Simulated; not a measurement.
# Simulated STM of Pt(110)-(1x2)-Sn surface alloy, part 2 of 2

Aim: Tersoff-Hamann images and vacuum spectra of Pt(110)-(1x2)-Sn surface alloy.

Plane-wave DFT, PBE-D3(BJ), built-in PAW (the session's first sound run).

So far, work function, upper face (eV): step 2 (relaxing the slab) 4.51.

## 3. Band densities for the images (continued)

Band density in the ca plane at fractional y = 0.000, with atoms of Pt and Sn within 0.2 Å of it.

Ten steps, logarithmic in the rise over the least value, from '0' (0.00 Å⁻³) to '9' (0.17 Å⁻³), each cell a mean:
```
01357899973489998516877764210000000000000000
01246788751258887413566653210000000000000000
00134565421124654201244432100000000000000000
00112332112211222111122221100000000000000000
00011111122221111122111111000000000000000000
00011111112211011122111011000000000000000000
00012333111111121111111111100000000000000000
00124566420124444211111222210000000000000000
00135788852147776411111233211000000000000000
00246899973258887521111013321000000000000000
00246899973257887521111013321000000000000000
00236899962258887421111123321000000000000000
00135677641135665311111233210000000000000000
00123454211112232111111122110000000000000000
00012221112211111111111111000000000000000000
00001111122211001122111110000000000000000000
00012221112211111112111111000000000000000000
00123444211112443111233322100000000000000000
01235677631146776312455543210000000000000000
01246899862379998514777654210000000000000000
01357999973489999616888874310000000000000000
```
Columns run along c (16.0 Å, from fractional 0.27 to 0.97 of the cell), rows up along a (7.8 Å). Atoms in or near the plane, at fractional coordinates: Pt at (0.37, 0.00), Pt at (0.37, 0.50), Pt at (0.49, 0.00), Pt at (0.49, 0.50), Pt at (0.61, 0.00), Sn at (0.63, 0.50).

Band density in the ca plane at fractional y = 0.000, with atoms of Pt and Sn within 0.2 Å of it.

Ten steps, logarithmic in the rise over the least value, from '0' (-0.04 × 1e-1 Å⁻³) to '9' (9.43 × 1e-1 Å⁻³), each cell a mean:
```
01235788862268887415887753110000000000000000
01134677641247875313666642110000000000000000
01123454321124553211344432110000000000000000
00112222111111222111122221110000000000000000
00111111122211111122111111100000000000000000
00111111122211111122111111110000000000000000
01112332111111121111111111111000000000000000
01124555421123443111111222211000000000000000
11246788752135765321111233221100000000000000
11357999974257777531111023321100000000000000
11357999984268788632111013321100000000000000
11246889863146776421111123321100000000000000
11235677531124554211111223211100000000000000
01123443211112232111111122111000000000000000
01112221112211111112111111110000000000000000
00111111122211111122111111100000000000000000
00111221112211111111112211100000000000000000
01112343211112332111223321110000000000000000
01124566531135664212555542110000000000000000
01235788752257886314777753110000000000000000
01235788862368887415787653110000000000000000
```
Columns run along c (16.0 Å, from fractional 0.27 to 0.97 of the cell), rows up along a (7.8 Å). Atoms in or near the plane, at fractional coordinates: Pt at (0.37, 0.00), Pt at (0.37, 0.50), Pt at (0.49, 0.00), Pt at (0.49, 0.50), Pt at (0.61, 0.00), Sn at (0.63, 0.50).

Band density in the ca plane at fractional y = 0.000, with atoms of Pt and Sn within 0.2 Å of it.

Values in Å⁻³, 11 rows by 16 columns, each cell a mean:
```
0.0 0.2 0.9 0.3 0.2 0.7 0.1 0.6 0.6 0.0 0.0 0.0 0.0 0.0 0.0 0.0
0.0 0.1 0.1 0.0 0.0 0.1 0.0 0.1 0.1 0.0 0.0 0.0 0.0 0.0 0.0 0.0
0.0 0.0 0.0 0.0 0.0 0.0 0.0 0.0 0.0 0.0 0.0 0.0 0.0 0.0 0.0 0.0
0.0 0.0 0.1 0.0 0.0 0.0 0.0 0.0 0.0 0.0 0.0 0.0 0.0 0.0 0.0 0.0
0.0 0.2 0.8 0.3 0.1 0.4 0.1 0.0 0.0 0.1 0.0 0.0 0.0 0.0 0.0 0.0
0.0 0.4 1.2 0.6 0.3 0.6 0.2 0.0 0.0 0.1 0.0 0.0 0.0 0.0 0.0 0.0
0.0 0.1 0.5 0.1 0.1 0.3 0.0 0.0 0.0 0.0 0.0 0.0 0.0 0.0 0.0 0.0
0.0 0.0 0.0 0.0 0.0 0.0 0.0 0.0 0.0 0.0 0.0 0.0 0.0 0.0 0.0 0.0
0.0 0.0 0.0 0.0 0.0 0.0 0.0 0.0 0.0 0.0 0.0 0.0 0.0 0.0 0.0 0.0
0.0 0.1 0.3 0.1 0.1 0.2 0.0 0.2 0.2 0.0 0.0 0.0 0.0 0.0 0.0 0.0
0.0 0.2 1.0 0.4 0.3 0.7 0.1 0.7 0.6 0.0 0.0 0.0 0.0 0.0 0.0 0.0
```
Columns run along c (16.0 Å, from fractional 0.27 to 0.97 of the cell), rows up along a (7.8 Å). Atoms in or near the plane, at fractional coordinates: Pt at (0.37, 0.00), Pt at (0.37, 0.50), Pt at (0.49, 0.00), Pt at (0.49, 0.50), Pt at (0.61, 0.00), Sn at (0.63, 0.50).

By hand: a state at energy E under a flat barrier decays with κ = 0.512 √(barrier in eV) Å⁻¹. For the window at +0.2 V the mean barrier is 4.50 − (+0.10) = 4.40 eV, so κ = 1.07 Å⁻¹ for states at the zone centre; the fit gives 1.17 Å⁻¹. It is larger, as for states with momentum along the surface, which decay faster.

Over the biases and setpoints the corrugation runs from 0.28 to 0.76 Å.

## 4. A changed input

A run with a changed input: it repeats the earlier run that gave the images with kpoints.mp_grid.grid from [8, 22, 1] to [2, 6, 1]; its output block differs too.

Contents of input.yaml:

```yaml
crystal:
  lattice:
    - [7.84, 0.0, 0.0]
    - [0.0, 2.7718585823, 0.0]
    - [0.0, 0.0, 22.8917171645]
  atoms:
    - { symbol: Pt, position: [0.0, 0.0, 0.3713133418] }
    - { symbol: Pt, position: [0.5, 0.0, 0.3713133418] }
    - { symbol: Pt, position: [0.25, 0.5, 0.4318561696] }
    - { symbol: Pt, position: [0.75, 0.5, 0.4318561696] }
    - { symbol: Pt, position: [0.0, 0.0, 0.4906594377] }
    - { symbol: Pt, position: [0.5, 0.0, 0.4946522868] }
    - { symbol: Pt, position: [0.2629096843, 0.5, 0.5606528705] }
    - { symbol: Pt, position: [0.7370903157, 0.5, 0.5606528705] }
    - { symbol: Pt, position: [0.0, 0.0, 0.606380988] }
    - { symbol: Sn, position: [0.5, 0.0, 0.6284947323] }
kpoints:
  mp_grid: { grid: [2, 6, 1] }
hamiltonian:
  xc: pbe
  dispersion: d3bj
scf:
  occupations: { method: fermi_dirac, width: 0.05 }
  convergence: { dr2_threshold: 1.0e-09 }
  n_extra_bands: 22
efield:
  axis: 3
  dipole_correction: true
  ramp_position: 0.97
  ramp_width: 0.06
output:
  band_densities: [{ e_range: [-0.7, 0] }, { e_range: [0, 0.7] }]
  write_potential: true
  write_density: true
  volumetric_format: npy
```

Started as:

```bash
dft run input.yaml --threads 4 --pin off --max-ram 6144MiB --backend cpu --events-out ev --progress --plain --runs-dir out
```

Run time: 18 s. Hardware: 4 threads of Arm Neoverse V1, shared host; peak memory 1.5 GiB; 70 s of CPU time.

| quantity | this run | earlier run | difference |
| --- | --- | --- | --- |
| work function, upper face (eV) | 4.526 | 4.501 | 0.025 |
| work function, lower face (eV) | 5.189 | 5.250 | -0.061 |
| dipole along the normal (e·Å) | 0.07952 | 0.08994 | -0.010 |
| decay constant at -0.7 V (Å⁻¹) | 1.182 | 1.178 | 0.0049 |
| corrugation at -0.7 V, setpoint from 3.5 Å (Å) | 0.6010 | 0.5560 | 0.045 |
| decay constant at +0.7 V (Å⁻¹) | 1.137 | 1.134 | 0.0032 |
| corrugation at +0.7 V, setpoint from 3.5 Å (Å) | 0.5188 | 0.7483 | -0.23 |

What moves beyond 0.01 in its unit (for the dipole 0.5 % and 5e-5 e·Å, for corrugations under 0.1 Å a tenth of their size): dipole along the normal (-0.0104 e·Å), corrugation at +0.7 V, setpoint from 3.5 Å (-0.229 Å), work function, lower face (-0.0613 eV), corrugation at -0.7 V, setpoint from 3.5 Å (+0.045 Å) and work function, upper face (+0.0255 eV).

The change shows in the results, which are not taken further.

## 5. Varying the input: efield.ramp_width = 0.15 and efield.amplitude = -0.05

Another changed input: it repeats the earlier run that gave the images with efield.ramp_width from 0.06 to 0.15 and efield.amplitude to -0.05; its output block differs too.

input.yaml, as its differences from that of step 4:

```diff
@@ -17,3 +17,3 @@
 kpoints:
-  mp_grid: { grid: [2, 6, 1] }
+  mp_grid: { grid: [8, 22, 1] }
 hamiltonian:
@@ -29,3 +29,4 @@
   ramp_position: 0.97
-  ramp_width: 0.06
+  ramp_width: 0.15
+  amplitude: -0.05
 output:
```

It took 3 min on 4 threads; peak memory 3.6 GiB.

This step gave:

- energy at zero smearing: -118732.9327 eV
- dipole along the normal: 0.03834 e·Å
- decay constant at -0.7 V: 1.157 Å⁻¹
- decay constant at +0.7 V: 1.113 Å⁻¹

Tip height over the top atom over a1 and a2. Constant current at the density 4.659e-05 e/Å^3, sample bias -0.7 V.

Ten even steps from '_' (3.24 Å) to '@' (3.79 Å):
```
......______..::==**##%%@@@@@@@@%%##**==::..______....
......______..::==**##%%@@@@@@@@%%##**==::..______....
....________..::==++##%%@@@@@@@@%%##++==::..________..
....________..::==++##%%@@@@@@@@%%##++==::..________..
..__________..::--++**%%%%@@@@%%%%**++--::..__________
______________::--++**##%%@@@@%%##**++--::____________
______________..--++**##%%%%%%%%##**++--..____________
______________..--==**##%%%%%%%%##**==--..____________
______________..--==**##%%%%%%%%##**==--..____________
______________..--==**##%%%%%%%%##**==--..____________
______________..--==**##%%%%%%%%##**==--..____________
______________..--==**##%%%%%%%%##**==--..____________
______________..--++**##%%%%%%%%##**++--..____________
______________::--++**##%%@@@@%%##**++--::____________
..__________..::--++**%%%%@@@@%%%%**++--::..__________
....________..::==++##%%@@@@@@@@%%##++==::..________..
....________..::==++##%%@@@@@@@@%%##++==::..________..
......______..::==**##%%@@@@@@@@%%##**==::..______....
......______..::==**##%%@@@@@@@@%%##**==::..______....
......______..::==**##%%@@@@@@@@%%##**==::..______....
```
Columns: a1 from 0 to 0.963; rows upwards: a2 from 0 to 0.95.

Tip height over the top atom over a1 and a2. Constant current at the density 6.681e-05 e/Å^3, sample bias +0.7 V.

Ten even steps from '_' (3.11 Å) to '@' (3.85 Å):
```
------::..____::==++##%%@@@@@@@@%%##++==::____..::----
----::::..____::==++##%%@@@@@@@@%%##++==::____..::::--
----::::..____::--++##%%@@@@@@@@%%##++--::____..::::--
----::::..____..--++##%%@@@@@@@@%%##++--..____..::::--
----::....____..--++##%%@@@@@@@@%%##++--..____....::--
----::..______..--++##%%@@@@@@@@%%##++--..______..::--
--::::..______..--++##%%@@@@@@@@%%##++--..______..::::
--::::..______..--++##%%@@@@@@@@%%##++--..______..::::
::::::..______..--++**%%@@@@@@@@%%**++--..______..::::
::::::..______..--++**%%@@@@@@@@%%**++--..______..::::
::::::..______..--++**%%@@@@@@@@%%**++--..______..::::
--::::..______..--++##%%@@@@@@@@%%##++--..______..::::
--::::..______..--++##%%@@@@@@@@%%##++--..______..::::
----::..______..--++##%%@@@@@@@@%%##++--..______..::--
----::....____..--++##%%@@@@@@@@%%##++--..____....::--
----::::..____..--++##%%@@@@@@@@%%##++--..____..::::--
----::::..____::--++##%%@@@@@@@@%%##++--::____..::::--
----::::..____::==++##%%@@@@@@@@%%##++==::____..::::--
------::..____::==++##%%@@@@@@@@%%##++==::____..::----
------::..__..::==**##%%@@@@@@@@%%##**==::..__..::----
```
Columns: a1 from 0 to 0.963; rows upwards: a2 from 0 to 0.95.

| quantity | this run | earlier run | difference |
| --- | --- | --- | --- |
| dipole along the normal (e·Å) | 0.03834 | 0.08994 | -0.052 |
| decay constant at -0.7 V (Å⁻¹) | 1.157 | 1.178 | -0.020 |
| corrugation at -0.7 V, setpoint from 3.5 Å (Å) | 0.5569 | 0.5560 | 9.9e-4 |
| decay constant at +0.7 V (Å⁻¹) | 1.113 | 1.134 | -0.021 |
| corrugation at +0.7 V, setpoint from 3.5 Å (Å) | 0.7537 | 0.7483 | 0.0054 |

The applied field differs between the two, so the dipoles differ in any case.

Besides the dipole, what moves beyond 0.01 in its unit (for the dipole 0.5 % and 5e-5 e·Å, for corrugations under 0.1 Å a tenth of their size): decay constant at +0.7 V (-0.0209 Å⁻¹) and decay constant at -0.7 V (-0.0202 Å⁻¹).

## 6. What came out

| Item | Value |
| --- | --- |
| work function | 4.50 eV |
| filled states, sample bias -0.2 V, setpoint the mean density at 3.5 Å | corrugation 0.28 Å, highest over Sn |
| filled states, sample bias -0.7 V, setpoint the mean density at 3.5 Å | corrugation 0.56 Å, highest over Sn |
| filled states, sample bias -1.5 V, setpoint the mean density at 3.5 Å | corrugation 0.69 Å, highest over Sn |
| empty states, sample bias +0.2 V, setpoint the mean density at 3.5 Å | corrugation 0.52 Å, highest over Sn |
| empty states, sample bias +0.7 V, setpoint the mean density at 3.5 Å | corrugation 0.75 Å, highest over Sn |
| empty states, sample bias +1.5 V, setpoint the mean density at 3.5 Å | corrugation 0.76 Å, highest over Sn |

In words: The bright spots lie over Sn in the filled states and over Sn in the empty states, with corrugations from 0.28 to 0.76 Å. Between 3 and 5 Å the density falls as exp(−2κz) with κ from 1.08 to 1.22 Å⁻¹, so the current drops by a factor of 8.7 to 12 per ångström. The Tersoff-Hamann model takes an s-wave tip and leaves out forces between tip and sample. The in-plane cell was held at the value typed in, not relaxed. Spin-orbit coupling is left out, which matters for the bands of elements this heavy.

[Logs are printed without paths, hosts, clocks, repeated set-up lines and the standing remarks that a program may print on its own settings, such as how far it seeks lower states.]

[Hosts, paths, dates, database ids (printed as entryN), source tags and the programs' standing remarks are cut or masked in the printed files.]
